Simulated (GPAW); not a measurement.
CO in line between two K chains: transmission at several levels. The cell holds 12 atoms: 10 K, 1 C and 1 O. Cell: a = 9.000 Å, b = 9.000 Å, c = 43.019 Å, α = 90.0°, β = 90.0°, γ = 90.0°. Regions: left lead, 5 atoms (5 K); channel, 2 atoms (1 C and 1 O); right lead, 5 atoms (5 K). Vacuum lies along a and b. The structure is stacked along c, and the current runs across the ab planes. The calculation used GPAW LCAO, PAW setups; Landauer transmission from Green's functions with principal layers (ASE), zero bias (and 1 further level or step) in GPAW 26.7.0, with DZP basis, PBE, grid spacing 0.18 Å, smearing width 0.1 eV, energies (-2, 2, 0.05) eV, broadening 0.0001 eV, 1×1×2 SCF mesh, 9 k-points along the leads, period 12.3 Å, temperature 300 K, bias (0.1, 0.2, 0.5, 1, 1.5, 2) V in one of its runs. The conductance is 2.6e-5 G₀ and the transmission at the Fermi level, mean of the spins is 3.6e-6. It took 6 runs, 11 min in all on 1 thread of Arm Neoverse V2, shared host (the runs of this entry). In the dzp basis the junction conducts 2.6e-5 G₀ at 300 K, with T = 3.6e-6 a spin at the Fermi level; no smaller basis tried comes within 10 % of that conductance. The conductance differs from T at the Fermi level because it averages T(E) over the thermal window, about 0.09 eV wide, in which T changes. The geometry was built from estimated bond lengths and not relaxed, so the numbers describe this model structure. The currents use the zero-bias T(E) throughout, which holds only while the bias is small against the distance to the nearest feature. Within about eight thermal energies of the Fermi level ln T(E) bends sharply from one computed energy to the next, or the lead's channel count changes, so the thermal averages, above all the thermopower, rest on an interpolation that may be rough.

```xyz
12
Lattice="9.0000 0.0000 0.0000 0.0000 9.0000 0.0000 0.0000 0.0000 43.0185" Properties=species:S:1:pos:R:3
K     4.5000    4.5000    2.0500
K     4.5000    4.5000    6.1500
K     4.5000    4.5000   10.2500
K     4.5000    4.5000   14.3500
K     4.5000    4.5000   18.4500
C     4.5000    4.5000   20.9843
O     4.5000    4.5000   22.1443
K     4.5000    4.5000   24.5685
K     4.5000    4.5000   28.6685
K     4.5000    4.5000   32.7685
K     4.5000    4.5000   36.8685
K     4.5000    4.5000   40.9685
```

[Logs are printed without paths, hosts, clocks, repeated set-up lines and the standing remarks that a program may print on its own settings, such as how far it seeks lower states.]

[Hosts, paths, dates, database ids (printed as entryN), source tags and the programs' standing remarks are cut or masked in the printed files.]
